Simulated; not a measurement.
# Simulated STM of Au(111)-c(4x2)-Cu surface alloy, part 2 of 4

Aim: Tersoff-Hamann images and vacuum spectra of Au(111)-c(4x2)-Cu surface alloy.

Plane-wave DFT, PBE, built-in PAW (the session's first sound run).

So far, work function, upper face (eV): step 2 (relaxation) 5.17.

## Step 3: Images and spectra

This step: plane-wave DFT, PBE, built-in PAW; Tersoff-Hamann images.

In the Tersoff-Hamann model the current follows the density of the states between the Fermi level and the bias, at the tip's place. That density is a faint tail, so the mesh is dense, empty bands are added and converged tightly, and narrow windows give the spectrum.

File input.yaml:

```yaml
crystal:
  lattice:
    - [5.7699913345, 0.0, 0.0]
    - [0.0, 4.9969590753, 0.0]
    - [0.0, 0.0, 24.3667672949]
  atoms:
    - { symbol: Au, position: [0.0, 0.0, 0.3488357687] }
    - { symbol: Au, position: [0.25, 0.5, 0.3488357687] }
    - { symbol: Au, position: [0.5, 0.0, 0.3488357687] }
    - { symbol: Au, position: [0.75, 0.5, 0.3488357687] }
    - { symbol: Au, position: [0.0, 0.66666667, 0.4455079727] }
    - { symbol: Au, position: [0.25, 0.16666667, 0.4455079727] }
    - { symbol: Au, position: [0.5, 0.66666667, 0.4455079727] }
    - { symbol: Au, position: [0.75, 0.16666667, 0.4455079727] }
    - { symbol: Au, position: [-0.0010318329, 0.3352335081, 0.5462067204] }
    - { symbol: Au, position: [0.25, 0.8351159657, 0.5449883061] }
    - { symbol: Au, position: [0.5010318329, 0.3352335081, 0.5462067204] }
    - { symbol: Au, position: [0.75, 0.8326494592, 0.5463058741] }
    - { symbol: Au, position: [-0.0046031872, 0.0013793913, 0.6465321569] }
    - { symbol: Au, position: [0.25, 0.502562069, 0.6467270974] }
    - { symbol: Au, position: [0.5046031872, 0.0013793913, 0.6465321569] }
    - { symbol: Cu, position: [0.75, 0.5013772215, 0.6368880662] }
kpoints:
  mp_grid: { grid: [10, 12, 1] }
hamiltonian:
  xc: pbe
scf:
  occupations: { method: fermi_dirac, width: 0.05 }
  convergence: { dr2_threshold: 1.0e-09 }
  n_extra_bands: 31
efield:
  axis: 3
  dipole_correction: true
  ramp_position: 0.97
  ramp_width: 0.06
output:
  band_densities:
    - { e_range: [-0.1, 0] }
    - { e_range: [-0.5, 0] }
    - { e_range: [-1.0, 0] }
    - { e_range: [0, 0.1] }
    - { e_range: [0, 0.5] }
    - { e_range: [0, 1.0] }
    - { e_range: [-2.0, -1.8] }
    - { e_range: [-1.8, -1.6] }
    - { e_range: [-1.6, -1.4] }
    - { e_range: [-1.4, -1.2] }
    - { e_range: [-1.2, -1.0] }
    - { e_range: [-1.0, -0.8] }
    - { e_range: [-0.8, -0.6] }
    - { e_range: [-0.6, -0.4] }
    - { e_range: [-0.4, -0.2] }
    - { e_range: [-0.2, 0.0] }
    - { e_range: [0.0, 0.2] }
    - { e_range: [0.2, 0.4] }
    - { e_range: [0.4, 0.6] }
    - { e_range: [0.6, 0.8] }
    - { e_range: [0.8, 1.0] }
    - { e_range: [1.0, 1.2] }
    - { e_range: [1.2, 1.4] }
    - { e_range: [1.4, 1.6] }
    - { e_range: [1.6, 1.8] }
    - { e_range: [1.8, 2.0] }
  band_residual_tolerance: 0.0001
  dos: { projected: true, e_range: [-5, 4] }
  write_potential: true
  write_density: true
  volumetric_format: npy
```

On the command line:

```
$ dft run input.yaml --threads 4 --pin off --max-ram 12288MiB --backend cpu --events-out ev --progress --plain --runs-dir out
```

Numbers of over 12 decimals in the logs are rounded to 6 here.

What it wrote:

```text
[...]
Crystal: 16 atoms, lattice volume = 702.553 Å³
Basis set: ecut = 420 eV, 13743 PW (Γ)
Bands: 183, of which v1, the nominal top of the filled ones, is band 152 counted from 1 (151 counted from 0)
Symmetry: 2 space group operations
[...]
k-points: 42 of 120 (time reversal used)
[...]
SCF iter   1: F=—  HF=-203862.319513 eV  |F-HF|=—  |Δ(HF+E_count)|=         —  Δρ=2.92e-3  dr2=9.08e-1  ethr=1.77e-3  p=-0.011 e·Å  D=-2.83e-3 V/Å  ΔV_dip=0.07 eV  dr2_dipole=7.70e-4  V_vac-E_F(+/−)=4.83/4.76 eV  ⟨swp⟩=6.8  Hψ=30928  notcnv=0  defer=438
[...]
SCF iter  12: F=-203862.287108 eV  HF=-203862.287108 eV  |F-HF|=2.04e-10  |Δ(HF+E_count)|=  6.98e-10  Δρ=6.58e-8  dr2=5.89e-11  ethr=1.00e-12  p=0.000 e·Å  D=7.12e-5 V/Å  ΔV_dip=-0.00 eV  dr2_dipole=6.40e-12  V_vac-E_F(+/−)=5.17/5.17 eV  ⟨swp⟩=20.4  Hψ=34371  notcnv=0
SCF 1 converged in 12 iterations: F = -203862.287108 eV  dr2 = 5.89e-11
[...]
SCF converged after 12 iterations
Free energy (F): -203862.287108 eV
[...]
Internal energy: -203862.236826 eV  (E = F + TS)
E sigma→0 (E₀):  -203862.261967 eV
Entropy (-TS):   -0.050283 eV (-3.143 meV/atom)
Fermi energy:    4.550127 eV
Dipole field:    D = 0.000069 V/Å  (p = 0.000269 e·Å, saw-weighted, corrected)
Work function:   Φ+ = 5.1678 eV   Φ− = 5.1695 eV
[...]
--- Band table (eV; the first three rows and the last of 42) ---
  k-point 0: bands = [... 148 lower, 4.5017, 4.5816, 4.6013, 4.7293, 5.0815, 5.2178, 5.5455, 5.9481, ... 27 higher]
  k-point 1: bands = [... 148 lower, 4.0559, 4.5183, 4.5982, 4.7234, 4.8601, 5.1085, 5.2092, 5.7863, ... 27 higher]
  k-point 2: bands = [... 148 lower, 3.7224, 3.7809, 4.5279, 4.5917, 5.0004, 5.1863, 5.2142, 5.3278, ... 27 higher]
  k-point 41: bands = [... 148 lower, 2.9948, 3.0721, 3.1190, 3.1544, 4.0787, 4.1641, 4.1802, 4.3377, ... 27 higher]
--- Band densities, each state counted as filled ---
  window                                       electrons  max residual (eV)  cut levels
  e_range: [-0.1, 0]                            0.550000             1.9e-6           0
  e_range: [-0.5, 0]                            2.483333             2.0e-6           0
  e_range: [-1, 0]                              4.850000             2.1e-6           0
  e_range: [0, 0.1]                             0.866667             9.8e-6           0
  e_range: [0, 0.5]                             2.616667             1.8e-5           0
  e_range: [0, 1]                               5.566667             3.1e-5           0
  e_range: [-2, -1.8]                           7.916667             2.1e-6           0
  e_range: [-1.8, -1.6]                         7.383333             1.9e-6           0
  e_range: [-1.6, -1.4]                         3.950000             2.0e-6           0
  e_range: [-1.4, -1.2]                         1.416667             2.0e-6           0
  e_range: [-1.2, -1]                           1.050000             2.0e-6           0
  e_range: [-1, -0.8]                           0.966667             2.0e-6           0
  e_range: [-0.8, -0.6]                         1.000000             2.1e-6           0
  e_range: [-0.6, -0.4]                         0.816667             2.0e-6           0
  e_range: [-0.4, -0.2]                         1.016667             1.8e-6           0
  e_range: [-0.2, 0]                            1.050000             1.9e-6           0
  e_range: [0, 0.2]                             1.150000             1.2e-5           0
  e_range: [0.2, 0.4]                           0.966667             1.8e-5           0
  e_range: [0.4, 0.6]                           0.883333             3.0e-5           0
  e_range: [0.6, 0.8]                           1.150000             3.1e-5           0
  e_range: [0.8, 1]                             1.416667             1.3e-5           0
  e_range: [1, 1.2]                             0.933333             3.4e-5           0
  e_range: [1.2, 1.4]                           0.783333             3.1e-5           0
  e_range: [1.4, 1.6]                           1.000000             2.1e-5           0
  e_range: [1.6, 1.8]                           1.116667             2.6e-5           0
  e_range: [1.8, 2]                             1.300000             2.2e-5           0
```

The job ended after 4.3 min (4 threads of Arm Neoverse V2, shared host; peak memory 6.4 GiB).

Numbers from this step:

```yaml
energy_at_zero_smearing: -203862.2620 eV
dipole_along_the_normal: 2.69e-4 e·Å
decay_constant_at_minus_0p1_v: 1.206 Å⁻¹
decay_constant_at_minus_0p5_v: 1.224 Å⁻¹
decay_constant_at_minus_1_v: 1.239 Å⁻¹
decay_constant_at_plus_0p1_v: 1.254 Å⁻¹
decay_constant_at_plus_0p5_v: 1.160 Å⁻¹
decay_constant_at_plus_1_v: 1.141 Å⁻¹
```

Tip height over the top atom over a1 and a2. Constant current at the density 3.054e-05 e/Å^3, sample bias +0.1 V.

Ten even steps from '_' (2.83 Å) to '@' (3.12 Å):
```
%%%%%%####**####%%%%%%%%##**++++++**##%%
%%%%%%##########%%%%%%##**++++==++++**##
######################**++====--====++**
****##############****++==--::::::--==++
++++**####%%####**++++==--::......::--==
==++**##%%%%%%##**++==--::..______..::--
==++##%%@@@@@@%%##++==::..__________..::
--++##%%@@@@@@%%##++--::..__________..::
--++##%%@@@@@@%%##++--::..__________..::
--++##%%@@@@@@%%##++--::..__________..::
==++**##%%%%%%##**++==::..__________..::
==++**##########**++==--::..______..::--
++++**************++++==--::......::--==
**********************++==--::::::--==++
######**********######**++==------==++**
%%%%####******####%%%%##**++======++**##
%%%%%%##******##%%%%%%%%##**++++++**##%%
@@@@%%####**####%%@@@@%%##**++++++**##%%
```
Columns: a1 from 0 to 0.95; rows upwards: a2 from 0 to 0.944.

Tip height over the top atom over a1 and a2. Constant current at the density 5.110e-06 e/Å^3, sample bias +0.5 V.

Values in Å, 12 rows by 16 columns, each cell a mean:
```
4.53 4.54 4.54 4.54 4.54 4.54 4.54 4.54 4.53 4.52 4.51 4.50 4.50 4.51 4.51 4.52
4.52 4.53 4.54 4.54 4.54 4.54 4.54 4.53 4.52 4.51 4.50 4.49 4.49 4.49 4.50 4.51
4.51 4.52 4.53 4.54 4.54 4.54 4.53 4.52 4.50 4.49 4.47 4.46 4.46 4.46 4.47 4.49
4.49 4.51 4.53 4.54 4.54 4.54 4.53 4.51 4.49 4.47 4.45 4.44 4.43 4.44 4.45 4.47
4.48 4.50 4.52 4.53 4.54 4.53 4.52 4.50 4.47 4.45 4.43 4.41 4.41 4.41 4.43 4.45
4.47 4.50 4.52 4.53 4.54 4.53 4.52 4.49 4.46 4.44 4.42 4.40 4.40 4.40 4.42 4.44
4.47 4.50 4.52 4.53 4.53 4.53 4.51 4.49 4.47 4.44 4.42 4.41 4.40 4.41 4.42 4.45
4.48 4.50 4.52 4.53 4.53 4.53 4.51 4.50 4.47 4.45 4.44 4.42 4.42 4.42 4.44 4.46
4.50 4.51 4.52 4.53 4.53 4.53 4.52 4.51 4.49 4.48 4.46 4.45 4.45 4.45 4.46 4.48
4.51 4.52 4.53 4.53 4.53 4.53 4.53 4.52 4.51 4.50 4.49 4.48 4.47 4.48 4.49 4.50
4.53 4.53 4.54 4.54 4.54 4.54 4.54 4.53 4.53 4.52 4.51 4.50 4.50 4.50 4.51 4.52
4.53 4.54 4.54 4.54 4.54 4.54 4.54 4.54 4.53 4.53 4.52 4.51 4.51 4.51 4.52 4.53
```
Columns: a1 from 0 to 0.95; rows upwards: a2 from 0 to 0.944.

Tip height over the top atom over a1 and a2. Constant current at the density 3.134e-06 e/Å^3, sample bias -0.5 V.

Values in Å, 12 rows by 16 columns, each cell a mean:
```
4.53 4.54 4.54 4.54 4.54 4.54 4.54 4.54 4.53 4.52 4.51 4.51 4.51 4.51 4.52 4.53
4.52 4.53 4.54 4.54 4.54 4.54 4.54 4.53 4.52 4.51 4.50 4.49 4.49 4.49 4.50 4.51
4.51 4.52 4.53 4.54 4.54 4.53 4.53 4.52 4.50 4.49 4.47 4.46 4.46 4.46 4.47 4.49
4.49 4.51 4.52 4.53 4.54 4.53 4.52 4.51 4.48 4.46 4.45 4.44 4.43 4.44 4.45 4.47
4.48 4.50 4.52 4.53 4.54 4.53 4.52 4.50 4.47 4.44 4.42 4.41 4.40 4.41 4.43 4.45
4.47 4.50 4.52 4.53 4.54 4.53 4.51 4.49 4.46 4.44 4.41 4.40 4.39 4.40 4.42 4.44
4.47 4.50 4.52 4.53 4.53 4.53 4.51 4.49 4.46 4.44 4.42 4.40 4.40 4.41 4.42 4.44
4.48 4.50 4.52 4.53 4.53 4.53 4.52 4.50 4.47 4.45 4.43 4.42 4.42 4.42 4.44 4.45
4.50 4.51 4.52 4.53 4.53 4.53 4.52 4.51 4.49 4.48 4.46 4.45 4.45 4.45 4.46 4.48
4.51 4.52 4.53 4.53 4.54 4.53 4.53 4.52 4.51 4.50 4.49 4.48 4.47 4.48 4.49 4.50
4.53 4.54 4.54 4.54 4.54 4.54 4.54 4.54 4.53 4.52 4.51 4.50 4.50 4.50 4.51 4.52
4.54 4.54 4.54 4.54 4.54 4.54 4.54 4.54 4.53 4.53 4.52 4.51 4.51 4.51 4.52 4.53
```
Columns: a1 from 0 to 0.95; rows upwards: a2 from 0 to 0.944.

Tip height over the top atom over a1 and a2. Constant current at the density 2.087e-04 e/Å^3, sample bias -1 V.

Ten even steps from '0' (2.83 Å) to '9' (3.10 Å):
```
99887778899987666789
88877777888876666678
77777777777765545567
66777777766554333455
56677877665432222234
45678887654321111123
45789998754211000112
35789998753210000012
35789998753210000012
45789998754210000012
45788988754210000012
45678887654321101123
56677777665432212234
66777777766554333455
77777777777765444567
88877777888876656678
99887778899987666789
99887778899987767789
```
Columns: a1 from 0 to 0.95; rows upwards: a2 from 0 to 0.944.

Density over a1 and a2. Constant height 4.5 Å over the top atom, sample bias +0.5 V.

Values in units of 1e-6 e/Å³, 12 rows by 16 columns, each cell a mean:
```
5.5 5.6 5.6 5.7 5.7 5.7 5.6 5.6 5.5 5.4 5.3 5.2 5.1 5.2 5.3 5.4
5.4 5.5 5.6 5.6 5.6 5.6 5.6 5.5 5.4 5.2 5.1 5.0 4.9 5.0 5.1 5.3
5.2 5.4 5.5 5.6 5.6 5.6 5.5 5.3 5.1 4.9 4.8 4.7 4.6 4.7 4.8 5.0
5.0 5.3 5.5 5.6 5.6 5.6 5.4 5.2 5.0 4.7 4.5 4.4 4.4 4.4 4.6 4.8
4.9 5.1 5.4 5.6 5.6 5.5 5.4 5.1 4.8 4.5 4.3 4.2 4.1 4.2 4.3 4.6
4.8 5.1 5.4 5.5 5.6 5.5 5.3 5.1 4.7 4.4 4.2 4.1 4.0 4.1 4.3 4.5
4.8 5.1 5.3 5.5 5.5 5.5 5.3 5.0 4.7 4.5 4.3 4.1 4.1 4.2 4.3 4.5
4.9 5.1 5.3 5.5 5.5 5.4 5.3 5.1 4.8 4.6 4.4 4.3 4.2 4.3 4.4 4.6
5.1 5.2 5.4 5.4 5.5 5.4 5.3 5.2 5.0 4.8 4.7 4.6 4.5 4.6 4.7 4.9
5.3 5.4 5.4 5.5 5.5 5.5 5.4 5.4 5.2 5.1 4.9 4.8 4.8 4.8 5.0 5.1
5.5 5.5 5.6 5.6 5.6 5.6 5.6 5.5 5.4 5.3 5.2 5.1 5.1 5.1 5.2 5.3
5.6 5.6 5.6 5.6 5.6 5.6 5.6 5.6 5.5 5.4 5.3 5.2 5.2 5.2 5.3 5.4
```
Columns: a1 from 0 to 0.95; rows upwards: a2 from 0 to 0.944.

Local density of states 4 A over the top atom against energy, zero at the Fermi level; values in e/(Å³ eV):

| energy (eV) | mean over the cell | over Cu (atom 16) | over Au (atom 13) |
| --- | --- | --- | --- |
| -1.90 | 8.8e-6 | 4.8e-6 | 1.1e-5 |
| -1.70 | 1.1e-5 | 5.9e-6 | 1.5e-5 |
| -1.50 | 5.7e-6 | 4.9e-6 | 5.9e-6 |
| -1.30 | 5.2e-6 | 4.6e-6 | 6.5e-6 |
| -1.10 | 1.3e-5 | 1.1e-5 | 1.4e-5 |
| -0.90 | 1.1e-5 | 8.0e-6 | 1.2e-5 |
| -0.70 | 1.9e-5 | 1.5e-5 | 2.2e-5 |
| -0.50 | 1.6e-5 | 1.1e-5 | 1.8e-5 |
| -0.30 | 2.1e-5 | 1.6e-5 | 2.4e-5 |
| -0.10 | 2.4e-5 | 1.7e-5 | 2.7e-5 |
| -0.05 | 3.8e-5 | 2.9e-5 | 4.3e-5 |
| 0.05 | 2.6e-5 | 1.8e-5 | 2.9e-5 |
| 0.10 | 1.8e-5 | 1.4e-5 | 2.1e-5 |
| 0.30 | 4.0e-5 | 3.0e-5 | 4.4e-5 |
| 0.50 | 3.5e-5 | 2.9e-5 | 3.9e-5 |
| 0.70 | 3.7e-5 | 2.5e-5 | 4.0e-5 |
| 0.90 | 5.7e-5 | 4.8e-5 | 6.5e-5 |
| 1.10 | 2.3e-5 | 1.6e-5 | 2.7e-5 |
| 1.30 | 6.5e-5 | 5.0e-5 | 6.9e-5 |
| 1.50 | 3.7e-5 | 3.1e-5 | 4.2e-5 |
| 1.70 | 6.2e-5 | 5.3e-5 | 6.8e-5 |
| 1.90 | 3.6e-5 | 2.8e-5 | 4.2e-5 |

States from 0 to 0.5 eV. Table of planar mean of the window's density by height over the top atom:

| height over the top atom (Å) | planar mean of the window's density (e/Å³) |
| --- | --- |
| 1.50 | 0.00363 |
| 1.75 | 0.00229 |
| 2.00 | 0.00139 |
| 2.25 | 8.3e-4 |
| 2.50 | 4.8e-4 |
| 2.75 | 2.8e-4 |
| 3.00 | 1.6e-4 |
| 3.25 | 9.2e-5 |
| 3.50 | 5.2e-5 |
| 3.75 | 2.9e-5 |
| 4.00 | 1.6e-5 |
| 4.25 | 9.2e-6 |
| 4.50 | 5.1e-6 |
| 4.75 | 2.8e-6 |
| 5.00 | 1.6e-6 |
| 5.25 | 8.7e-7 |
| 5.50 | 4.8e-7 |
| 5.75 | 2.7e-7 |
| 6.00 | 1.5e-7 |
| 6.25 | 8.2e-8 |
| 6.50 | 4.6e-8 |
| 6.75 | 2.6e-8 |
| 7.00 | 1.4e-8 |

Projected DOS per atom over height of the atomic layer and energy from the Fermi level. Layers: Au4 Au4 Au4 CuAu3 from below.

Ten even steps from '0' (0.11 states/eV) to '9' (3.68 states/eV), each cell a mean:
```
0000
0000
0000
0000
0000
0000
0000
0000
0000
0000
0000
0000
0001
1129
6657
7547
6446
6456
6346
8665
6554
3652
```
Columns: height of the atomic layer (Å) from 8.5 to 15.7; rows upwards: energy from the Fermi level (eV) from -4.97 to 3.92.

Band density in the ca plane at fractional y = 0.500, with atoms of Au and Cu within 0.2 Å of it.

Ten steps, logarithmic in the rise over the least value, from '0' (0.000 Å⁻³) to '9' (0.063 Å⁻³), each cell a mean:
```
01122222112111111112222222222110000000000000
11233443212211111112222244332210000000000000
12344555211221111122222368643210000000000000
12344665301222111222221489743210000000000000
12344555211221111122222367643210000000000000
11233443212211111112222244332210000000000000
01122222112111111112222222222110000000000000
01122221112111111111121122322210000000000000
01223332111111111111121134433211000000000000
12334554211111111111111245544321000000000000
12344655301122111112111245644321000000000000
12344655301122111112111245644321000000000000
12334554211111111111111245544321000000000000
01223332111111111111121134433211000000000000
01122211112111111111121122222210000000000000
```
Columns run along c (16.0 Å, from fractional 0.26 to 0.92 of the cell), rows up along a (5.8 Å). Atoms in or near the plane, at fractional coordinates: Au at (0.35, 0.25), Au at (0.35, 0.75), Au at (0.65, 0.25), Cu at (0.64, 0.75).

Band density in the ca plane at fractional y = 0.500, with atoms of Au and Cu within 0.2 Å of it.

Values in Å⁻³, 8 rows by 16 columns, each cell a mean:
```
0.00 0.01 0.01 0.00 0.01 0.00 0.01 0.01 0.01 0.01 0.00 0.00 0.00 0.00 0.00 0.00
0.00 0.02 0.04 0.00 0.00 0.00 0.00 0.01 0.02 0.11 0.01 0.00 0.00 0.00 0.00 0.00
0.00 0.02 0.03 0.00 0.01 0.00 0.00 0.01 0.01 0.06 0.01 0.00 0.00 0.00 0.00 0.00
0.00 0.01 0.01 0.00 0.01 0.00 0.01 0.01 0.00 0.01 0.00 0.00 0.00 0.00 0.00 0.00
0.00 0.01 0.01 0.00 0.01 0.00 0.01 0.01 0.00 0.01 0.01 0.00 0.00 0.00 0.00 0.00
0.00 0.02 0.04 0.00 0.00 0.00 0.00 0.00 0.01 0.04 0.01 0.00 0.00 0.00 0.00 0.00
0.00 0.02 0.03 0.00 0.00 0.00 0.00 0.00 0.01 0.03 0.01 0.00 0.00 0.00 0.00 0.00
0.00 0.01 0.01 0.00 0.01 0.00 0.01 0.01 0.00 0.01 0.01 0.00 0.00 0.00 0.00 0.00
```
Columns run along c (16.0 Å, from fractional 0.26 to 0.92 of the cell), rows up along a (5.8 Å). Atoms in or near the plane, at fractional coordinates: Au at (0.35, 0.25), Au at (0.35, 0.75), Au at (0.65, 0.25), Cu at (0.64, 0.75).

Band density in the ca plane at fractional y = 0.500, with atoms of Au and Cu within 0.2 Å of it.

Ten steps, logarithmic in the rise over the least value, from '0' (0.00 Å⁻³) to '9' (0.69 Å⁻³), each cell a mean:
```
01122221112232211223221111111100000000000000
01223342111222111122211133221100000000000000
01233554201111111111111367532100000000000000
01244555301111111111111489742100000000000000
01233554201111111111111367532100000000000000
01223332111222111122211133221100000000000000
01122221112232211223221111111100000000000000
00112211112232211233221111221100000000000000
01122332111222111122211122322110000000000000
01233443111121111112111134433210000000000000
01234554301111111111110245544310000000000000
01234554301111111111110245544310000000000000
01233443111121111112111134433210000000000000
01122232111222111122211122222110000000000000
00112211112232211233221111221100000000000000
```
Columns run along c (16.0 Å, from fractional 0.26 to 0.92 of the cell), rows up along a (5.8 Å). Atoms in or near the plane, at fractional coordinates: Au at (0.35, 0.25), Au at (0.35, 0.75), Au at (0.65, 0.25), Cu at (0.64, 0.75).

By hand: a state at energy E under a flat barrier decays with κ = 0.512 √(barrier in eV) Å⁻¹. For the window at +0.1 V the mean barrier is 5.17 − (+0.05) = 5.12 eV, so κ = 1.16 Å⁻¹ for states at the zone centre; the fit gives 1.25 Å⁻¹. It is larger, as for states with momentum along the surface, which decay faster.

Over the biases and setpoints the corrugation runs from 0.13 to 0.30 Å.

[end of part 2 of 4]

[Logs are printed without paths, hosts, clocks, repeated set-up lines and the standing remarks that a program may print on its own settings, such as how far it seeks lower states.]

[Hosts, paths, dates, database ids (printed as entryN), source tags and the programs' standing remarks are cut or masked in the printed files.]
